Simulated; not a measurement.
## Surface bands of Ge(111)-(1x1)-Bi, T4 site, H below

Which states of Ge(111)-(1x1)-Bi, T4 site, H below live at the surface?

Program: an electronic-structure code. Level of theory: plane-wave DFT, PBE, built-in PAW, in the first sound run; inputs show where later runs differ. Results are calculated unless marked as measured.

## 1. Set-up

The cell holds 12 atoms: 1 H, 10 Ge and 1 Bi. Cell: a = 4.002 Å, b = 4.002 Å, c = 34.988 Å, α = 90.0°, β = 90.0°, γ = 120.0°. Vacuum lies along c.

## 2. Relaxation

The structure is relaxed first, because levels and dipoles at a surface follow the positions of the outer atoms.

The input, input.yaml:

```yaml
crystal:
  lattice:
    - [4.00222438, 0.0, 0.0]
    - [-2.00111219, 3.46602799, 0.0]
    - [0.0, 0.0, 34.9881607254]
  atoms:
    - { symbol: H, position: [0.0, 0.0, 0.257229869] }
    - { symbol: Ge, position: [0.0, 0.0, 0.3001015138] }
    - { symbol: Ge, position: [0.66666667, 0.33333333, 0.3234508587] }
    - { symbol: Ge, position: [0.66666667, 0.33333333, 0.3934988933] }
    - { symbol: Ge, position: [0.33333333, 0.66666667, 0.4168482382] }
    - { symbol: Ge, position: [0.33333333, 0.66666667, 0.4868962727] }
    - { symbol: Ge, position: [0.0, 0.0, 0.5102456176] }
    - { symbol: Ge, position: [0.0, 0.0, 0.5802936522] }
    - { symbol: Ge, position: [0.66666667, 0.33333333, 0.6036429971] }
    - { symbol: Ge, position: [0.66666667, 0.33333333, 0.6736910316] }
    - { symbol: Ge, position: [0.33333333, 0.66666667, 0.6970403765] }
    - { symbol: Bi, position: [0.66666667, 0.33333333, 0.742770131] }
kpoints:
  mp_grid: { grid: [12, 12, 1] }
hamiltonian:
  xc: pbe
scf:
  occupations: { method: fermi_dirac, width: 0.1 }
  convergence: { dr2_threshold: 1.0e-08 }
efield:
  axis: 3
  dipole_correction: true
  ramp_position: 0.97
  ramp_width: 0.06
relax:
  f_tol: 0.01
  max_steps: 60
  constraints: [{ sites: [1, 2, 3, 4] }]
output:
  write_potential: true
  write_density: true
  volumetric_format: npy
```

On the command line:

```console
$ dft run input.yaml --threads 4 --pin off --max-ram 12288MiB --backend cpu --events-out ev --progress --plain --runs-dir out
```

Numbers of over 12 decimals in the logs are rounded to 6 here.

The program printed:

```text
Engine: dft, aarch64-unknown-linux-gnu
Pseudopotentials: kind: paw
Pseudopotential: H, paw, valence charge 1, recommended cutoff 420 eV (normal), H.paw
Pseudopotential: Ge, paw, valence charge 14, recommended cutoff 420 eV (normal), Ge.paw
Pseudopotential: Bi, paw, valence charge 15, recommended cutoff 420 eV (normal), Bi.paw
Functional definition: PBE
  parameter kappa = 0.804
  parameter beta = 0.066725
  exchange = pbe_x(kappa = kappa, mu = beta*pi^2/3)
  correlation = pbe_c(beta = beta)
Crystal: 12 atoms, lattice volume = 485.350 Å³
Basis set: ecut = 420 eV, 9549 PW (Γ), exchange–correlation on 54×54×480 points (8 copies of the dense FFT grid, shifted against one another)
Bands: 94, of which v1, the nominal top of the filled ones, is band 78 counted from 1 (77 counted from 0)
Symmetry: 6 space group operations
Space group: P3m1 (ITA 156), of the structure as read, at distance tolerance 7.9e-5 Å
k-points: 19 of 144 (time reversal used)
Non-local potential: H, projectors of the file, l = 0: 2, l = 1: 1
Non-local potential: Ge, projectors of the file, l = 0: 2, l = 1: 2, l = 2: 3, l = 3: 1
Non-local potential: Bi, projectors of the file, l = 0: 2, l = 1: 2, l = 2: 2, l = 3: 2
PAW form: soft (Blöchl's): semilocal exchange-correlation on the pseudo side does not see the compensation charge
PAW one-centre angular grid: H, 110 points (default); XC on 64 Gauss nodes
PAW one-centre angular grid: Ge, 590 points (default); XC on 64 Gauss nodes
PAW one-centre angular grid: Bi, 590 points (default); XC on 64 Gauss nodes
Initial density: superposition of atomic densities (neutral atoms: chi_scale 0, normalization atom), corrected by the library's trained network
Initial wavefunctions: pseudopotential atomic-orbital guess
Functional: x = pbe(κ = 0.804, μ = 0.219515), c = pbe(β = 0.066725)
SCF iter   1: F=—  HF=-55358.895695 eV  |F-HF|=—  |Δ(HF+E_count)|=         —  Δρ=2.51e-3  dr2=2.96e-1  ethr=1.77e-3  p=0.067 e·Å  D=2.51e-2 V/Å  ΔV_dip=-0.88 eV  dr2_dipole=2.29e-2  V_vac-E_F(+/−)=3.08/3.96 eV  ⟨swp⟩=6.9  Hψ=6989  notcnv=0  defer=15
efield: sawtooth ramp at fractional position 0.9700 (set: `efield.ramp_position`, or a place that a band, a saddle search or an elastic batch's reference lends), width 0.0600; the density the first Hamiltonian is built on has a dipole p = 0.067 e·Å; the dipole correction subtracts the counter field D = 2.51e-2 V/Å, which shifts the + side's vacuum level by -0.88 eV against the − side's; the planar-averaged density in the ramp window peaks in size at 2.2e-5 e/Å³
preconditioner: auto → LDOS  [metal: Δε(μ)=0.091 eV  Ē_g=22.103 eV  σ=0.100 eV  W_gap=0.22  n_scr=114 (ndim 8)  ℏωp=21.1 eV  f_vac=0.462  D(μ)=2.17/eV (n_scr^D=10)  β→1.0]
SCF iter   2: F=—  HF=-55358.887766 eV  |F-HF|=—  |Δ(HF+E_count)|=   7.93e-3  Δρ=1.82e-3  dr2=1.26e-1  ethr=1.90e-4  p=0.077 e·Å  D=2.89e-2 V/Å  ΔV_dip=-1.01 eV  dr2_dipole=2.67e-2  V_vac-E_F(+/−)=3.29/4.30 eV  ⟨swp⟩=3.2  Hψ=3065  notcnv=0  defer=56
SCF iter   3: F=—  HF=-55358.875716 eV  |F-HF|=—  |Δ(HF+E_count)|=   1.21e-2  Δρ=1.01e-3  dr2=6.13e-2  ethr=8.09e-5  p=0.026 e·Å  D=9.57e-3 V/Å  ΔV_dip=-0.33 eV  dr2_dipole=2.66e-3  V_vac-E_F(+/−)=3.30/3.64 eV  ⟨swp⟩=3.0  Hψ=3541  notcnv=0  defer=54
SCF iter   4: F=—  HF=-55358.867843 eV  |F-HF|=—  |Δ(HF+E_count)|=   7.87e-3  Δρ=3.69e-4  dr2=4.51e-3  ethr=3.93e-5  p=0.041 e·Å  D=1.54e-2 V/Å  ΔV_dip=-0.54 eV  dr2_dipole=2.13e-5  V_vac-E_F(+/−)=3.33/3.86 eV  ⟨swp⟩=1.5  Hψ=2127  notcnv=0  defer=51
SCF iter   5: F=—  HF=-55358.867231 eV  |F-HF|=—  |Δ(HF+E_count)|=   6.11e-4  Δρ=1.25e-4  dr2=3.26e-4  ethr=2.89e-6  p=0.042 e·Å  D=1.55e-2 V/Å  ΔV_dip=-0.54 eV  dr2_dipole=5.73e-6  V_vac-E_F(+/−)=3.34/3.88 eV  ⟨swp⟩=2.1  Hψ=2166  notcnv=0  defer=51
SCF iter   6: F=—  HF=-55358.867221 eV  |F-HF|=—  |Δ(HF+E_count)|=   1.01e-5  Δρ=5.13e-5  dr2=4.73e-5  ethr=2.09e-7  p=0.041 e·Å  D=1.54e-2 V/Å  ΔV_dip=-0.54 eV  dr2_dipole=9.38e-8  V_vac-E_F(+/−)=3.35/3.89 eV  ⟨swp⟩=2.0  Hψ=2105  notcnv=0  defer=51
SCF iter   7: F=—  HF=-55358.866913 eV  |F-HF|=—  |Δ(HF+E_count)|=   3.08e-4  Δρ=1.93e-5  dr2=4.07e-6  ethr=3.03e-8  p=0.041 e·Å  D=1.53e-2 V/Å  ΔV_dip=-0.53 eV  dr2_dipole=5.10e-9  V_vac-E_F(+/−)=3.36/3.89 eV  ⟨swp⟩=2.0  Hψ=2098  notcnv=0  defer=51
SCF iter   8: F=—  HF=-55358.866975 eV  |F-HF|=—  |Δ(HF+E_count)|=   6.23e-5  Δρ=5.68e-6  dr2=4.30e-7  ethr=2.61e-9  p=0.041 e·Å  D=1.52e-2 V/Å  ΔV_dip=-0.53 eV  dr2_dipole=1.33e-8  V_vac-E_F(+/−)=3.36/3.89 eV  ⟨swp⟩=2.0  Hψ=3081  notcnv=0  defer=53
SCF iter   9: F=—  HF=-55358.866975 eV  |F-HF|=—  |Δ(HF+E_count)|=   8.30e-8  Δρ=1.91e-6  dr2=4.51e-8  ethr=2.76e-10  p=0.041 e·Å  D=1.52e-2 V/Å  ΔV_dip=-0.53 eV  dr2_dipole=7.11e-9  V_vac-E_F(+/−)=3.36/3.89 eV  ⟨swp⟩=2.0  Hψ=3128  notcnv=0  defer=53
SCF iter  10: F=—  HF=-55358.866975 eV  |F-HF|=—  |Δ(HF+E_count)|=   3.92e-8  Δρ=8.30e-7  dr2=1.10e-8  ethr=6.41e-12  p=0.041 e·Å  D=1.52e-2 V/Å  ΔV_dip=-0.53 eV  dr2_dipole=2.99e-9  V_vac-E_F(+/−)=3.36/3.89 eV  ⟨swp⟩=9.8  Hψ=12031  notcnv=0
SCF iter  11: F=-55358.866975 eV  HF=-55358.866975 eV  |F-HF|=2.78e-9  |Δ(HF+E_count)|=   4.34e-9  Δρ=3.90e-7  dr2=3.67e-9  ethr=6.41e-12  p=0.041 e·Å  D=1.52e-2 V/Å  ΔV_dip=-0.53 eV  dr2_dipole=1.02e-9  V_vac-E_F(+/−)=3.36/3.89 eV  ⟨swp⟩=8.8  Hψ=11100  notcnv=0
SCF 1 converged in 11 iterations: F = -55358.866975 eV  dr2 = 3.67e-9
  greatest PAW one-centre occupation: 0.998 electrons in one spin orbital (limit 2), on the Ge atom at site 9 (counted from 0), in its partial waves of l = 2
relax step   1: F+E_penalty+E_count = -55358.86697533 eV  Δ(F+E_penalty+E_count) = +0.000e0 eV  max|allowed force component| = 5.573e0 eV/Å  Δτ_max = 0.0000 Å  (11 SCF iters, accepted)
Initial density: handed on by an earlier stage of this run
Initial wavefunctions: those handed on with the density
iter 1 solved again at ethr=2.12e-4 eV; its pass at ethr=3.10e-3 eV (dr2=3.30e-1 eV) is discarded
SCF iter   1: F=—  HF=-55359.915790 eV  |F-HF|=—  |Δ(HF+E_count)|=         —  Δρ=4.07e-3  dr2=3.29e-1  ethr=2.12e-4  p=0.041 e·Å  D=1.52e-2 V/Å  ΔV_dip=-0.53 eV  dr2_dipole=2.63e-2  V_vac-E_F(+/−)=3.43/3.96 eV  ⟨swp⟩=1.2  Hψ=6389  notcnv=0  defer=39
[...]
relax step   6: F+E_penalty+E_count = -55360.71247231 eV  Δ(F+E_penalty+E_count) = -6.164e-2 eV  max|allowed force component| = 8.397e-2 eV/Å  Δτ_max = 0.1930 Å  (10 SCF iters, accepted)
[...]
relax step   7: F+E_penalty+E_count = -55360.73548211 eV  Δ(F+E_penalty+E_count) = -2.301e-2 eV  max|allowed force component| = 5.666e-2 eV/Å  Δτ_max = 0.1950 Å  (10 SCF iters, accepted)
[...]
relax step   8: F+E_penalty+E_count = -55360.73634014 eV  Δ(F+E_penalty+E_count) = -8.580e-4 eV  max|allowed force component| = 1.262e-2 eV/Å  Δτ_max = 0.0274 Å  (9 SCF iters, accepted)
SCF iter   1: F=—  HF=-55360.736595 eV  |F-HF|=—  |Δ(HF+E_count)|=         —  Δρ=1.70e-4  dr2=1.95e-4  ethr=7.31e-7  p=0.016 e·Å  D=6.03e-3 V/Å  ΔV_dip=-0.21 eV  dr2_dipole=2.92e-5  V_vac-E_F(+/−)=4.16/4.37 eV  ⟨swp⟩=2.5  Hψ=2913  notcnv=0  defer=52
efield: sawtooth ramp at fractional position 0.9700 (set: `efield.ramp_position`, or a place that a band, a saddle search or an elastic batch's reference lends), width 0.0600; the density the first Hamiltonian is built on has a dipole p = 0.016 e·Å; the dipole correction subtracts the counter field D = 6.03e-3 V/Å, which shifts the + side's vacuum level by -0.21 eV against the − side's; the planar-averaged density in the ramp window peaks in size at 2.5e-5 e/Å³
preconditioner: auto → LDOS  [metal: Δε(μ)=0.032 eV  Ē_g=21.828 eV  σ=0.100 eV  W_gap=0.08  n_scr=114 (ndim 8)  ℏωp=21.1 eV  f_vac=0.425  D(μ)=2.76/eV (n_scr^D=10)  β→1.0]
SCF iter   2: F=—  HF=-55360.736589 eV  |F-HF|=—  |Δ(HF+E_count)|=   5.80e-6  Δρ=3.78e-5  dr2=2.23e-5  ethr=1.25e-7  p=0.016 e·Å  D=6.01e-3 V/Å  ΔV_dip=-0.21 eV  dr2_dipole=3.10e-9  V_vac-E_F(+/−)=4.16/4.37 eV  ⟨swp⟩=2.0  Hψ=2298  notcnv=0  defer=52
SCF iter   3: F=—  HF=-55360.736332 eV  |F-HF|=—  |Δ(HF+E_count)|=   2.57e-4  Δρ=2.27e-5  dr2=1.52e-5  ethr=1.43e-8  p=0.016 e·Å  D=6.04e-3 V/Å  ΔV_dip=-0.21 eV  dr2_dipole=2.27e-6  V_vac-E_F(+/−)=4.16/4.37 eV  ⟨swp⟩=2.0  Hψ=3196  notcnv=0  defer=52
SCF iter   4: F=—  HF=-55360.736325 eV  |F-HF|=—  |Δ(HF+E_count)|=   7.63e-6  Δρ=7.31e-6  dr2=2.01e-6  ethr=9.75e-9  p=0.016 e·Å  D=6.07e-3 V/Å  ΔV_dip=-0.21 eV  dr2_dipole=7.32e-7  V_vac-E_F(+/−)=4.16/4.37 eV  ⟨swp⟩=2.0  Hψ=2094  notcnv=0  defer=52
SCF iter   5: F=—  HF=-55360.736391 eV  |F-HF|=—  |Δ(HF+E_count)|=   6.67e-5  Δρ=4.03e-6  dr2=6.00e-7  ethr=1.29e-9  p=0.016 e·Å  D=6.03e-3 V/Å  ΔV_dip=-0.21 eV  dr2_dipole=3.90e-9  V_vac-E_F(+/−)=4.16/4.37 eV  ⟨swp⟩=2.0  Hψ=2032  notcnv=0  defer=52
SCF iter   6: F=—  HF=-55360.736391 eV  |F-HF|=—  |Δ(HF+E_count)|=   1.18e-8  Δρ=2.07e-6  dr2=1.00e-7  ethr=3.85e-10  p=0.016 e·Å  D=6.06e-3 V/Å  ΔV_dip=-0.21 eV  dr2_dipole=3.98e-8  V_vac-E_F(+/−)=4.16/4.37 eV  ⟨swp⟩=2.0  Hψ=1936  notcnv=0  defer=52
SCF iter   7: F=—  HF=-55360.736391 eV  |F-HF|=—  |Δ(HF+E_count)|=   1.25e-8  Δρ=8.69e-7  dr2=1.70e-8  ethr=6.42e-11  p=0.016 e·Å  D=6.05e-3 V/Å  ΔV_dip=-0.21 eV  dr2_dipole=2.08e-10  V_vac-E_F(+/−)=4.16/4.37 eV  ⟨swp⟩=2.0  Hψ=2085  notcnv=0  defer=52
SCF iter   8: F=-55360.736391 eV  HF=-55360.736391 eV  |F-HF|=5.77e-9  |Δ(HF+E_count)|=  9.97e-10  Δρ=4.84e-7  dr2=1.27e-9  ethr=6.41e-12  p=0.016 e·Å  D=6.05e-3 V/Å  ΔV_dip=-0.21 eV  dr2_dipole=3.17e-11  V_vac-E_F(+/−)=4.16/4.37 eV  ⟨swp⟩=8.4  Hψ=10205  notcnv=0
SCF 9 converged in 8 iterations: F = -55360.736391 eV  dr2 = 1.27e-9
relax step   9: F+E_penalty+E_count = -55360.73639148 eV  Δ(F+E_penalty+E_count) = -5.133e-5 eV  max|allowed force component| = 6.122e-3 eV/Å  Δτ_max = 0.0079 Å  (8 SCF iters, accepted)
NSCF: frozen V_eff on 19 k-points
the band table was solved once a step of the walk had ended and its energy, with any forces and stress, was formed, with the checks that follow a solve (8285 applications of the Hamiltonian). They found nothing against the state; the energy, forces and stress were not computed again (output.eigenvalues in the input reference)
WARN: The output density's exchange-correlation potential varies sharply where the density is thin. Do not read a vacuum level from v_tot or v_xc, or from such a field of the output density. On a cell that repeats whose density bears no net charge and no dipole along the vacuum's axis use v_es (v_loc + v_h of the components); under efield.dipole_correction with no amplitude use v_es + v_field, which holds any externa [...]
SCF converged after 8 iterations
Free energy (F): -55360.736391 eV
Harris-Foulkes:  -55360.736391 eV  (|F-HF|=5.77e-9)
Internal energy: -55360.645858 eV  (E = F + TS)
E sigma→0 (E₀):  -55360.691125 eV
Entropy (-TS):   -0.090534 eV (-7.544 meV/atom)
Fermi energy:    2.691198 eV
Dipole field:    D = 0.006044 V/Å  (p = 0.016210 e·Å, saw-weighted, corrected)
Work function:   Φ+ = 4.1583 eV   Φ− = 4.3698 eV
Levels:          The Fermi level and band energies are counted from a zero that moves with the ramp; work functions are not
--- Per-component energies (eV) ---
  E_band       = -2499.449975
  E_kinetic    = 1423.386411
  E_local      = -224577.303803  (includes V_loc(G=0)·N_el)
  E_nonlocal   = 4742.621091
  E_hartree    = 110059.481042
  E_xc         = -912.428444
  E_vxc        = -796.930632  (∫ρ·V_xc dr)
  E_paw        = -30858.602206  (= ΣΔE_a)
  E_vpaw       = -3409.278114  (= ΣTr[D̂ρ^β])
  E_aug_tail   = 0.001539  (compensation charges beyond the density's cutoff)
  E_efield     = 0.000049  (sawtooth field / dipole correction)
  E_vefield    = -0.908718  (∫n·V_field dr)
  E_ewald      = 84762.198464
  E_smearing   = -0.090534  (= −TS)
  E_closure    = -0.000000  (closes the sum)
  Σ components = -55360.736391   (vs F -55360.736391, Δ=0.00e0)
--- Forces (eV/Å), atoms counted from 1 ---
  atom   1  H      0.00000000    -0.00000000    -0.00001612
  atom   2  Ge     0.00000000     0.00000000    -0.02711461
  atom   3  Ge     0.00000000    -0.00000000    -0.18443363
  atom   4  Ge     0.00000000     0.00000000    -0.09485943
  atom   5  Ge     0.00000000    -0.00000000     0.30753339
  atom   6  Ge     0.00000000     0.00000000     0.00118158
  atom   7  Ge     0.00000000    -0.00000000    -0.00339849
  atom   8  Ge     0.00000000     0.00000000    -0.00166585
  atom   9  Ge    -0.00000000    -0.00000000     0.00050896
  atom  10  Ge     0.00000000     0.00000000     0.00612242
  atom  11  Ge    -0.00000000     0.00000000    -0.00229152
  atom  12  Bi     0.00000000    -0.00000000    -0.00155344
  max |Σ_I F_I| component: 1.33e-5 eV/Å
--- Band table (eV; the first three rows and the last of 19) ---
  k-point 0: bands = [... 74 lower, 2.5444, 2.5655, 2.8642, 2.8642, 3.2250, 3.5105, 3.6515, 3.8267, ... 12 higher]
  k-point 1: bands = [... 74 lower, 2.2068, 2.3959, 2.7274, 3.4249, 3.9500, 3.9893, 4.2922, 4.3556, ... 12 higher]
  k-point 2: bands = [... 74 lower, 1.9550, 2.0409, 2.3913, 2.8950, 3.6812, 4.4230, 4.5603, 4.5979, ... 12 higher]
  k-point 18: bands = [... 74 lower, 0.2867, 0.2871, 0.3713, 1.2824, 2.8101, 3.4834, 4.6198, 4.7892, ... 12 higher]
--- Relaxed structure (9 steps of the walk, 9 accepted, 0 SCFs on fresh bases) ---
  F+E_penalty+E_count = -55360.73639148 eV   max|allowed force component| = 6.122e-3 eV/Å
  atoms:
    - { symbol: H, position: [-4.8655295343090153e-17, 2.7142677991729035e-17, 0.255589] }
    - { symbol: Ge, position: [-4.7287276706707395e-17, 2.775557561562891e-17, 0.3001015138] }
    - { symbol: Ge, position: [0.666667, 0.333333, 0.3234508587] }
    - { symbol: Ge, position: [0.666667, 0.333333, 0.393499] }
    - { symbol: Ge, position: [0.333333, 0.666667, 0.416848] }
    - { symbol: Ge, position: [0.333333, 0.666667, 0.488013] }
    - { symbol: Ge, position: [-4.5094963083326207e-17, 2.8737772622949303e-17, 0.512875] }
    - { symbol: Ge, position: [-4.419017216457328e-17, 2.914313567099676e-17, 0.584008] }
    - { symbol: Ge, position: [0.666667, 0.333333, 0.609329] }
    - { symbol: Ge, position: [0.666667, 0.333333, 0.682823] }
    - { symbol: Ge, position: [0.333333, 0.666667, 0.716950] }
    - { symbol: Bi, position: [0.666667, 0.333333, 0.776788] }
```

Elapsed: 6.4 min, on 4 threads of Arm Neoverse N1, shared host; peak memory 1.7 GiB; 25 min of CPU time.

Step by step:

```
step  energy less that of the first step (eV)  largest force component (eV/Å)
   1                                   0.0000                          5.5727
   2                                  -1.0139                          2.4034
   3                                  -1.4496                          1.3106
   4                                  -1.6769                          0.5244
   5                                  -1.7839                          0.2326
   6                                  -1.8455                          0.0840
   7                                  -1.8685                          0.0567
   8                                  -1.8694                          0.0126
   9                                  -1.8694                          0.0061
```

The run keeps the 6 symmetry operations that it works with, so distortions that break them were not tested.

The atoms that moved most (Å):

```
atom     dx     dy      dz  length
Bi12  0.000  0.000   1.190   1.190
Ge11  0.000  0.000   0.697   0.697
Ge10  0.000  0.000   0.320   0.320
 Ge9  0.000  0.000   0.199   0.199
 Ge8  0.000  0.000   0.130   0.130
 Ge7  0.000  0.000   0.092   0.092
  H1  0.000  0.000  -0.057   0.057
 Ge6  0.000  0.000   0.039   0.039
```

Numbers from this step:

```
energy at zero smearing        : -55360.6911 eV
work function, upper face      : 4.158 eV
work function, lower face      : 4.370 eV
dipole along the normal        : 0.01621 e·Å
step between the vacuum levels : -0.2115 eV
```

The relaxation took 9 steps and lowered the energy by 1.9 eV; the largest force on the free atoms ends at 0.0061 eV/Å.

The work function of the upper face is 4.16 eV.

[end of part 1 of 3]

[Logs are printed without paths, hosts, clocks, repeated set-up lines and the standing remarks that a program may print on its own settings, such as how far it seeks lower states.]

[Hosts, paths, dates, database ids (printed as entryN), source tags and the programs' standing remarks are cut or masked in the printed files.]

[Maps of the electrostatic potential energy from the program leave out the sawtooth potential of an applied field or a dipole correction, so their vacuum need not be flat; planar profiles and work functions include it.]
